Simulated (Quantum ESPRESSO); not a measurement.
# puckered SnS, 1 layer, stepped through strain along the second axis, part 4 of 6

Aim: how the results for puckered SnS, 1 layer change with strain along the second axis.

Quantum ESPRESSO 7.5; plane-wave DFT, PBE, GBRV ultrasoft pseudopotentials.

So far. Step 3 (Relaxing the ions, -4 %): The relaxation lowers the energy by 3 meV an atom. Step 6 (Bands along a path, -4 %): Along this path the valence top lies near X and the conduction bottom at Γ.

## (7) Relaxing the ions, -3 %

m1.relax.in reads:

```
&control
  prefix = 'm1.relax'
  outdir = './out'
  pseudo_dir = './pseudo'
  nstep = 40
  forc_conv_thr = 0.0003
  calculation = 'relax'
  tstress = .true.
/
&system
  ibrav = 0
  nat = 4
  ntyp = 2
  ecutwfc = 50
  ecutrho = 250
  occupations = 'smearing'
  smearing = 'fd'
  degauss = 0.002
/
&electrons
  conv_thr = 1e-09
  mixing_beta = 0.4
  electron_maxstep = 120
  mixing_mode = 'plain'
/
&ions
/
ATOMIC_SPECIES
  Sn  118.7100  sn_pbe_v1.4.uspp.F.UPF
  S   32.0600  s_pbe_v1.4.uspp.F.UPF
CELL_PARAMETERS angstrom
  4.20653114400000 0.00000000000000 0.00000000000000
  0.00000000000000 3.92534646598000 0.00000000000000
  0.00000000000000 0.00000000000000 17.63760000000000
ATOMIC_POSITIONS crystal
  Sn  0.032237732800 0.000000000000 0.417624779700
  S   0.467762267200 0.500000000000 0.436205084800
  S   0.967762267200 0.000000000000 0.563794915200
  Sn  0.532237732800 0.500000000000 0.582375220300
K_POINTS automatic
  8 8 1 0 0 0
```

Launch:

```console
$ OMP_NUM_THREADS=1 mpirun -n 4 pw.x -nk 4 -in m1.relax.in > m1.relax.out
```

The log of the run:

```text
[banner, memory and clock lines left out]
Program PWSCF v.7.5 starts
[...]
Message from routine setup:
[...]
number of electrons       =        40.00
     number of Kohn-Sham states=           24
     kinetic-energy cutoff     =      50.0000  Ry
     charge density cutoff     =     250.0000  Ry
[...]
number of k points=    25  Fermi-Dirac smearing, width (Ry)=  0.0020
[...]
Dense  grid:   131191 G-vectors     FFT dimensions: (  48,  40, 180)
[...]
negative rho (up, down):  2.736E-04 0.000E+00
     Starting wfcs are   26 randomized atomic wfcs
[...]
negative rho (up, down):  8.977E-05 0.000E+00
[...]
estimated scf accuracy    <       1.30549834 Ry
[...]
negative rho (up, down):  1.786E-04 0.000E+00
[...]
estimated scf accuracy    <       0.10442303 Ry
[...]
negative rho (up, down):  2.557E-04 0.000E+00
[...]
estimated scf accuracy    <       0.01111596 Ry
[...]
negative rho (up, down):  3.114E-04 0.000E+00
[...]
estimated scf accuracy    <       0.00173203 Ry
[...]
negative rho (up, down):  3.581E-04 0.000E+00
[...]
estimated scf accuracy    <       0.00031525 Ry
[...]
negative rho (up, down):  3.668E-04 0.000E+00
[...]
estimated scf accuracy    <       0.00001541 Ry
[...]
negative rho (up, down):  3.741E-04 0.000E+00
[...]
estimated scf accuracy    <       0.00000322 Ry
[...]
negative rho (up, down):  3.773E-04 0.000E+00
[...]
estimated scf accuracy    <       0.00000076 Ry
[...]
negative rho (up, down):  3.786E-04 0.000E+00
[...]
estimated scf accuracy    <       0.00000036 Ry
[...]
negative rho (up, down):  3.793E-04 0.000E+00
[...]
estimated scf accuracy    <       0.00000002 Ry
[...]
negative rho (up, down):  3.798E-04 0.000E+00
[...]
estimated scf accuracy    <       0.00000002 Ry
[...]
negative rho (up, down):  3.801E-04 0.000E+00
[...]
estimated scf accuracy    <          2.1E-09 Ry
[...]
negative rho (up, down):  3.805E-04 0.000E+00
[...]
the Fermi energy is     0.4704 ev
!    total energy              =    -366.80127290 Ry
     estimated scf accuracy    <          3.3E-10 Ry
     smearing contrib. (-TS)   =      -0.00000000 Ry
     internal energy E=F+TS    =    -366.80127290 Ry
[...]
one-electron contribution =   -1096.16628604 Ry
     hartree contribution      =     560.98330745 Ry
     xc contribution           =    -102.85165643 Ry
     ewald contribution        =     271.23336211 Ry
     convergence has been achieved in  13 iterations
     negative rho (up, down):  3.805E-04 0.000E+00
[...]
Total force =     0.009063     Total SCF correction =     0.000041
[...]
negative rho (up, down):  3.805E-04 0.000E+00
[...]
negative rho (up, down):  3.788E-04 0.000E+00
[...]
negative rho (up, down):  3.785E-04 0.000E+00
[...]
estimated scf accuracy    <       0.00000804 Ry
[...]
negative rho (up, down):  3.786E-04 0.000E+00
[...]
estimated scf accuracy    <       0.00000090 Ry
[...]
negative rho (up, down):  3.785E-04 0.000E+00
[...]
estimated scf accuracy    <       0.00000019 Ry
[...]
negative rho (up, down):  3.786E-04 0.000E+00
[...]
estimated scf accuracy    <       0.00000004 Ry
[...]
negative rho (up, down):  3.787E-04 0.000E+00
[...]
estimated scf accuracy    <          5.6E-09 Ry
[...]
negative rho (up, down):  3.787E-04 0.000E+00
[...]
the Fermi energy is     0.4658 ev
!    total energy              =    -366.80134946 Ry
     estimated scf accuracy    <          6.8E-10 Ry
     smearing contrib. (-TS)   =      -0.00000000 Ry
     internal energy E=F+TS    =    -366.80134946 Ry
[...]
one-electron contribution =   -1095.23350592 Ry
     hartree contribution      =     560.52019599 Ry
     xc contribution           =    -102.84888311 Ry
     ewald contribution        =     270.76084358 Ry
     convergence has been achieved in   6 iterations
     negative rho (up, down):  3.787E-04 0.000E+00
[...]
Total force =     0.007776     Total SCF correction =     0.000162
[...]
negative rho (up, down):  3.787E-04 0.000E+00
[...]
WARNING: bfgs curvature condition failed, Theta= 0.936
[...]
negative rho (up, down):  3.769E-04 0.000E+00
[...]
negative rho (up, down):  3.766E-04 0.000E+00
[...]
estimated scf accuracy    <       0.00000897 Ry
[...]
negative rho (up, down):  3.766E-04 0.000E+00
[...]
estimated scf accuracy    <       0.00000105 Ry
[...]
negative rho (up, down):  3.766E-04 0.000E+00
[...]
estimated scf accuracy    <       0.00000023 Ry
[...]
negative rho (up, down):  3.767E-04 0.000E+00
[...]
estimated scf accuracy    <       0.00000005 Ry
[...]
negative rho (up, down):  3.767E-04 0.000E+00
[...]
estimated scf accuracy    <          6.9E-09 Ry
[...]
negative rho (up, down):  3.767E-04 0.000E+00
[...]
estimated scf accuracy    <          6.2E-10 Ry
[...]
negative rho (up, down):  3.768E-04 0.000E+00
[...]
estimated scf accuracy    <          6.3E-11 Ry
[...]
negative rho (up, down):  3.768E-04 0.000E+00
[...]
estimated scf accuracy    <          6.1E-11 Ry
[...]
negative rho (up, down):  3.768E-04 0.000E+00
[...]
the Fermi energy is     0.4597 ev
!    total energy              =    -366.80142276 Ry
     estimated scf accuracy    <          1.4E-12 Ry
     smearing contrib. (-TS)   =      -0.00000000 Ry
     internal energy E=F+TS    =    -366.80142276 Ry
[...]
one-electron contribution =   -1094.25312791 Ry
     hartree contribution      =     560.03378549 Ry
     xc contribution           =    -102.84594808 Ry
     ewald contribution        =     270.26386775 Ry
     convergence has been achieved in   9 iterations
     negative rho (up, down):  3.768E-04 0.000E+00
[...]
Total force =     0.006708     Total SCF correction =     0.000003
[...]
negative rho (up, down):  3.768E-04 0.000E+00
[...]
negative rho (up, down):  3.740E-04 0.000E+00
[...]
negative rho (up, down):  3.736E-04 0.000E+00
[...]
estimated scf accuracy    <       0.00002034 Ry
[...]
negative rho (up, down):  3.737E-04 0.000E+00
[...]
estimated scf accuracy    <       0.00000247 Ry
[...]
negative rho (up, down):  3.737E-04 0.000E+00
[...]
estimated scf accuracy    <       0.00000055 Ry
[...]
negative rho (up, down):  3.738E-04 0.000E+00
[...]
estimated scf accuracy    <       0.00000012 Ry
[...]
negative rho (up, down):  3.739E-04 0.000E+00
[...]
estimated scf accuracy    <       0.00000001 Ry
[...]
negative rho (up, down):  3.696E-04 0.000E+00
[...]
estimated scf accuracy    <       0.00000132 Ry
[...]
negative rho (up, down):  3.698E-04 0.000E+00
[...]
estimated scf accuracy    <       0.00000028 Ry
[...]
negative rho (up, down):  3.700E-04 0.000E+00
[...]
estimated scf accuracy    <       0.00000003 Ry
[...]
negative rho (up, down):  3.701E-04 0.000E+00
[...]
estimated scf accuracy    <          2.6E-09 Ry
[...]
negative rho (up, down):  3.702E-04 0.000E+00
[...]
estimated scf accuracy    <          5.8E-10 Ry
[...]
negative rho (up, down):  3.702E-04 0.000E+00
[...]
estimated scf accuracy    <          4.3E-10 Ry
[...]
negative rho (up, down):  3.702E-04 0.000E+00
[...]
estimated scf accuracy    <          1.1E-11 Ry
[...]
negative rho (up, down):  3.702E-04 0.000E+00
[...]
estimated scf accuracy    <          2.0E-11 Ry
[...]
negative rho (up, down):  3.703E-04 0.000E+00
[...]
the Fermi energy is     0.4309 ev
!    total energy              =    -366.80160674 Ry
     estimated scf accuracy    <          3.0E-12 Ry
     smearing contrib. (-TS)   =      -0.00000000 Ry
     internal energy E=F+TS    =    -366.80160674 Ry
[...]
one-electron contribution =   -1090.82413114 Ry
     hartree contribution      =     558.33137524 Ry
     xc contribution           =    -102.83562527 Ry
     ewald contribution        =     268.52677443 Ry
     convergence has been achieved in  11 iterations
     negative rho (up, down):  3.703E-04 0.000E+00
[...]
Total force =     0.003735     Total SCF correction =     0.000011
[...]
negative rho (up, down):  3.703E-04 0.000E+00
[...]
negative rho (up, down):  3.645E-04 0.000E+00
[...]
negative rho (up, down):  3.639E-04 0.000E+00
[...]
estimated scf accuracy    <       0.00008184 Ry
[...]
negative rho (up, down):  3.646E-04 0.000E+00
[...]
estimated scf accuracy    <       0.00001521 Ry
[...]
negative rho (up, down):  3.646E-04 0.000E+00
[...]
estimated scf accuracy    <       0.00000339 Ry
[...]
negative rho (up, down):  3.650E-04 0.000E+00
[...]
estimated scf accuracy    <       0.00000083 Ry
[...]
negative rho (up, down):  3.653E-04 0.000E+00
[...]
estimated scf accuracy    <       0.00000009 Ry
[...]
negative rho (up, down):  3.655E-04 0.000E+00
[...]
estimated scf accuracy    <       0.00000005 Ry
[...]
negative rho (up, down):  3.656E-04 0.000E+00
[...]
estimated scf accuracy    <          7.4E-10 Ry
[...]
negative rho (up, down):  3.656E-04 0.000E+00
[...]
estimated scf accuracy    <          1.6E-09 Ry
[...]
negative rho (up, down):  3.657E-04 0.000E+00
[...]
estimated scf accuracy    <          3.1E-11 Ry
[...]
negative rho (up, down):  3.657E-04 0.000E+00
[...]
estimated scf accuracy    <          2.3E-11 Ry
[...]
negative rho (up, down):  3.657E-04 0.000E+00
[...]
the Fermi energy is     0.4011 ev
!    total energy              =    -366.80166858 Ry
     estimated scf accuracy    <          7.4E-13 Ry
     smearing contrib. (-TS)   =      -0.00000000 Ry
     internal energy E=F+TS    =    -366.80166858 Ry
[...]
one-electron contribution =   -1088.24131485 Ry
     hartree contribution      =     557.04853493 Ry
     xc contribution           =    -102.82781920 Ry
     ewald contribution        =     267.21893054 Ry
     convergence has been achieved in  11 iterations
     negative rho (up, down):  3.657E-04 0.000E+00
[...]
Total force =     0.003830     Total SCF correction =     0.000006
[...]
negative rho (up, down):  3.657E-04 0.000E+00
[...]
negative rho (up, down):  3.650E-04 0.000E+00
[...]
negative rho (up, down):  3.646E-04 0.000E+00
[...]
estimated scf accuracy    <       0.00000504 Ry
[...]
negative rho (up, down):  3.646E-04 0.000E+00
[...]
estimated scf accuracy    <       0.00000084 Ry
[...]
negative rho (up, down):  3.645E-04 0.000E+00
[...]
estimated scf accuracy    <       0.00000019 Ry
[...]
negative rho (up, down):  3.645E-04 0.000E+00
[...]
estimated scf accuracy    <       0.00000003 Ry
[...]
negative rho (up, down):  3.645E-04 0.000E+00
[...]
estimated scf accuracy    <       0.00000001 Ry
[...]
negative rho (up, down):  3.646E-04 0.000E+00
[...]
estimated scf accuracy    <          8.6E-10 Ry
[...]
negative rho (up, down):  3.646E-04 0.000E+00
[...]
estimated scf accuracy    <          2.3E-10 Ry
[...]
negative rho (up, down):  3.646E-04 0.000E+00
[...]
estimated scf accuracy    <          3.6E-11 Ry
[...]
negative rho (up, down):  3.646E-04 0.000E+00
[...]
the Fermi energy is     0.3901 ev
!    total energy              =    -366.80168509 Ry
     estimated scf accuracy    <          3.6E-12 Ry
     smearing contrib. (-TS)   =      -0.00000000 Ry
     internal energy E=F+TS    =    -366.80168509 Ry
[...]
one-electron contribution =   -1087.83167574 Ry
     hartree contribution      =     556.84486920 Ry
     xc contribution           =    -102.82651914 Ry
     ewald contribution        =     267.01164058 Ry
     convergence has been achieved in   9 iterations
     negative rho (up, down):  3.646E-04 0.000E+00
[...]
Total force =     0.003722     Total SCF correction =     0.000012
[...]
negative rho (up, down):  3.646E-04 0.0
[...]
the Fermi energy is     0.3769 ev
!    total energy              =    -366.80174899 Ry
     estimated scf accuracy    <          1.5E-12 Ry
     smearing contrib. (-TS)   =      -0.00000000 Ry
     internal energy E=F+TS    =    -366.80174899 Ry
[...]
one-electron contribution =   -1088.44937038 Ry
     hartree contribution      =     557.14910867 Ry
     xc contribution           =    -102.82840238 Ry
     ewald contribution        =     267.32691511 Ry
     convergence has been achieved in   9 iterations
     negative rho (up, down):  3.611E-04 0.000E+00
[...]
Total force =     0.001395     Total SCF correction =     0.000007
[...]
negative rho (up, down):  3.611E-04 0.000E+00
[...]
negative rho (up, down):  3.611E-04 0.000E+00
[...]
negative rho (up, down):  3.610E-04 0.000E+00
[...]
estimated scf accuracy    <       0.00000036 Ry
[...]
negative rho (up, down):  3.610E-04 0.000E+00
[...]
estimated scf accuracy    <       0.00000007 Ry
[...]
negative rho (up, down):  3.610E-04 0.000E+00
[...]
estimated scf accuracy    <          9.9E-09 Ry
[...]
negative rho (up, down):  3.610E-04 0.000E+00
[...]
estimated scf accuracy    <          2.1E-09 Ry
[...]
negative rho (up, down):  3.610E-04 0.000E+00
[...]
estimated scf accuracy    <          2.1E-10 Ry
[...]
negative rho (up, down):  3.610E-04 0.000E+00
[...]
estimated scf accuracy    <          2.1E-11 Ry
[...]
negative rho (up, down):  3.610E-04 0.000E+00
[...]
the Fermi energy is     0.3726 ev
!    total energy              =    -366.80175237 Ry
     estimated scf accuracy    <          8.2E-12 Ry
     smearing contrib. (-TS)   =      -0.00000000 Ry
     internal energy E=F+TS    =    -366.80175237 Ry
[...]
one-electron contribution =   -1088.53720537 Ry
     hartree contribution      =     557.19235356 Ry
     xc contribution           =    -102.82896264 Ry
     ewald contribution        =     267.37206209 Ry
     convergence has been achieved in   7 iterations
     negative rho (up, down):  3.610E-04 0.000E+00
[...]
Total force =     0.001435     Total SCF correction =     0.000012
[...]
negative rho (up, down):  3.610E-04 0.000E+00
[...]
negative rho (up, down):  3.609E-04 0.000E+00
[...]
negative rho (up, down):  3.608E-04 0.000E+00
[...]
estimated scf accuracy    <       0.00000097 Ry
[...]
negative rho (up, down):  3.608E-04 0.000E+00
[...]
estimated scf accuracy    <       0.00000018 Ry
[...]
negative rho (up, down):  3.607E-04 0.000E+00
[...]
estimated scf accuracy    <       0.00000004 Ry
[...]
```

Elapsed: 15 min, on 4 MPI ranks of Intel Xeon Platinum 8259CL at 2.50GHz (Skylake/Cascade Lake), shared host; peak memory 1 GiB.

Relaxation path:

| step | energy less that of the first step (eV) | largest force (eV/Å) |
| --- | --- | --- |
| 1 | 0.0000 | 0.1502 |
| 2 | -0.0010 | 0.1273 |
| 3 | -0.0020 | 0.1078 |
| 4 | -0.0033 | 0.0779 |
| 5 | -0.0045 | 0.0569 |
| 6 | -0.0054 | 0.0669 |
| 7 | -0.0056 | 0.0633 |
| 8 | -0.0059 | 0.0550 |
| 9 | -0.0062 | 0.0391 |
| 10 | -0.0064 | 0.0182 |
| 11 | -0.0065 | 0.0203 |
| 12 | -0.0065 | 0.0223 |
| 13 | -0.0066 | 0.0241 |
| 14 | -0.0067 | 0.0254 |
| 15 | -0.0068 | 0.0251 |
| 16 | -0.0069 | 0.0210 |
| 17 | -0.0070 | 0.0129 |
| 18 | -0.0070 | 0.0052 |

The atoms that moved most (Å):

| atom | dx | dy | dz | length |
| --- | --- | --- | --- | --- |
| Sn1 | -0.008 | 0.000 | -0.044 | 0.044 |
| Sn4 | -0.008 | 0.000 | 0.044 | 0.044 |
| S2 | 0.008 | 0.000 | 0.037 | 0.038 |
| S3 | 0.008 | 0.000 | -0.037 | 0.038 |

The relaxation lowers the energy by 2 meV an atom.

This step gave:

| Quantity | Value |
| --- | --- |
| free energy | -4990.5926 eV |
| Fermi energy | 0.4159 eV |

## (8) SCF with pw.x, -3 %

m1.scf.in reads:

```
&control
  prefix = 'm1.scf'
  outdir = './out'
  pseudo_dir = './pseudo'
  calculation = 'scf'
  tprnfor = .true.
/
&system
  ibrav = 0
  nat = 4
  ntyp = 2
  ecutwfc = 40
  ecutrho = 200
  occupations = 'smearing'
  smearing = 'fd'
  degauss = 0.002
  nbnd = 24
/
&electrons
  conv_thr = 1e-09
  mixing_beta = 0.4
  electron_maxstep = 120
  mixing_mode = 'plain'
/
ATOMIC_SPECIES
  Sn  118.7100  sn_pbe_v1.4.uspp.F.UPF
  S   32.0600  s_pbe_v1.4.uspp.F.UPF
CELL_PARAMETERS angstrom
  4.20653114400000 0.00000000000000 0.00000000000000
  0.00000000000000 3.92534646598000 0.00000000000000
  0.00000000000000 0.00000000000000 17.63760000000000
ATOMIC_POSITIONS crystal
  Sn  0.030421339200 0.000000000000 0.415154219600
  S   0.469578660800 0.500000000000 0.438307235700
  S   0.969578660800 0.000000000000 0.561692764300
  Sn  0.530421339200 0.500000000000 0.584845780400
K_POINTS automatic
  8 8 1 0 0 0
```

Launch:

```console
$ OMP_NUM_THREADS=1 mpirun -n 4 pw.x -nk 4 -in m1.scf.in > m1.scf.out
```

The log of the run:

```text
[banner, memory and clock lines left out]
Program PWSCF v.7.5 starts
[...]
Message from routine setup:
[...]
number of electrons       =        40.00
     number of Kohn-Sham states=           24
     kinetic-energy cutoff     =      40.0000  Ry
     charge density cutoff     =     200.0000  Ry
[...]
number of k points=    25  Fermi-Dirac smearing, width (Ry)=  0.0020
[...]
Dense  grid:    93821 G-vectors     FFT dimensions: (  36,  36, 160)
[...]
negative rho (up, down):  2.726E-04 0.000E+00
     Starting wfcs are   26 randomized atomic wfcs
[...]
negative rho (up, down):  3.828E-05 0.000E+00
[...]
estimated scf accuracy    <       1.29994573 Ry
[...]
negative rho (up, down):  8.132E-06 0.000E+00
[...]
estimated scf accuracy    <       0.11164167 Ry
[...]
negative rho (up, down):  7.279E-06 0.000E+00
[...]
estimated scf accuracy    <       0.00939394 Ry
[...]
negative rho (up, down):  3.642E-05 0.000E+00
[...]
estimated scf accuracy    <       0.00132418 Ry
[...]
negative rho (up, down):  3.898E-05 0.000E+00
[...]
estimated scf accuracy    <       0.00005448 Ry
[...]
negative rho (up, down):  3.856E-05 0.000E+00
[...]
estimated scf accuracy    <       0.00001594 Ry
[...]
negative rho (up, down):  4.370E-05 0.000E+00
[...]
estimated scf accuracy    <       0.00001026 Ry
[...]
negative rho (up, down):  4.523E-05 0.000E+00
[...]
estimated scf accuracy    <       0.00000052 Ry
[...]
negative rho (up, down):  4.653E-05 0.000E+00
[...]
estimated scf accuracy    <       0.00000024 Ry
[...]
negative rho (up, down):  4.737E-05 0.000E+00
[...]
estimated scf accuracy    <       0.00000001 Ry
[...]
negative rho (up, down):  4.791E-05 0.000E+00
[...]
estimated scf accuracy    <          5.7E-09 Ry
[...]
negative rho (up, down):  4.875E-05 0.000E+00
[...]
the Fermi energy is     0.4199 ev
!    total energy              =    -366.78912808 Ry
     estimated scf accuracy    <          2.8E-10 Ry
     smearing contrib. (-TS)   =      -0.00000000 Ry
     internal energy E=F+TS    =    -366.78912808 Ry
[...]
one-electron contribution =   -1086.01914860 Ry
     hartree contribution      =     555.94363982 Ry
     xc contribution           =    -102.83040131 Ry
     ewald contribution        =     266.11678201 Ry
     convergence has been achieved in  12 iterations
     negative rho (up, down):  4.875E-05 0.000E+00
[...]
Total force =     0.000230     Total SCF correction =     0.000087
[...]
```

Run time: 39 s. Hardware: 4 MPI ranks; peak memory 0.61 GiB.

This step gave:

```
free energy                          : -4990.4203 eV
Fermi energy                         : 0.4199 eV
valence top, on the run's zero       : -0.2290 eV
conduction bottom, on the run's zero : 1.029 eV
gap by band count                    : 1.258 eV
```

(Part 4 of 6 ends here.)

[Logs are printed without paths, hosts, clocks, repeated set-up lines and the standing remarks that a program may print on its own settings, such as how far it seeks lower states.]

[Hosts, paths, dates, database ids (printed as entryN), source tags and the programs' standing remarks are cut or masked in the printed files.]

[Maps of the electrostatic potential energy from the unnamed code leave out the sawtooth potential of an applied field or a dipole correction, so their vacuum need not be flat; planar profiles and work functions include it.]
